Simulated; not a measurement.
# Settings and their price: random alloy of the diamond Si-Ge line, x = 0.625 (64 atoms)

The cell holds 64 atoms: 24 Si and 40 Ge. Its edges and angles: a = 11.302 Å, b = 11.302 Å, c = 11.302 Å, α = 90.0°, β = 90.0°, γ = 90.0°. It derives from Si (diamond Si-Ge) and Ge, repeated 2×2×2. Diamond Si-Ge: 64 atoms, 40 of 64 Si sites given to Ge at random, cell and internal coordinates interpolated linearly between the end members (Vegard's rule); not relaxed, displaced by a Gaussian of 0.02 Å. Lattice constants are starting values near those of PBE.

Geometry: as built.

Reference run: Kohn-Sham DFT, PBE, PAW (set soft_2), plane waves, cutoff 420 eV, Γ point, fixed occupations.

```
r.m.s. force component                           : 0.3859 eV/Å
pressure                                         : -0.1026 GPa
gap (highest filled to lowest empty level) : 0.3545 eV
SCF cycles                                       : 9
time                                             : 25 s on 4 threads of Arm Neoverse V1, shared host
```

**Question.** The same geometry is run again with each of these changes. How far do the results move, and how long does each run take?
- functional HSE06
- functional r2SCAN (500 eV)
- functional LDA
- functional PBE0
- functional PBEsol
- functional B3LYP

Each row is set against the plane-wave reference (Kohn-Sham DFT, PBE, PAW (set soft_2), plane waves; r.m.s. force component 0.386 eV/Å). Times are for 4 threads of Arm Neoverse V1, shared host. The reference's time includes grids, which some other runs skip.

```csv
run,"Δ force, r.m.s. (meV/Å)",share of r.m.s. force (%),Δ pressure (GPa),Δ gap (eV),cycles,time,host memory (GiB)
reference,-,-,-,-,9,25 s,1.8
functional HSE06,22.0,5.70,-2.15,0.708,26,8.3 min,4.4
functional r2SCAN (500 eV),27.5,7.13,-2.40,0.275,8,63 s,4.2
functional LDA,51.9,13.4,-4.26,-0.147,9,21 s,1.7
functional PBE0,23.7,6.15,-2.37,1.38,28,8.7 min,4.4
functional PBEsol,32.4,8.39,-2.49,-0.0755,9,23 s,1.8
functional B3LYP,20.0,5.19,0.533,1.10,24,7.3 min,4.4
```

Among the changes of functional, dispersion, potentials or spin set against this reference, functional LDA moves the forces most, by 52 meV/Å r.m.s. (13 %). The gap changes by +0.71 eV with HSE06. 

[Logs are printed without paths, hosts, clocks, repeated set-up lines and the standing remarks that a program may print on its own settings, such as how far it seeks lower states.]

[Hosts, paths, dates, database ids (printed as entryN), source tags and the programs' standing remarks are cut or masked in the printed files.]
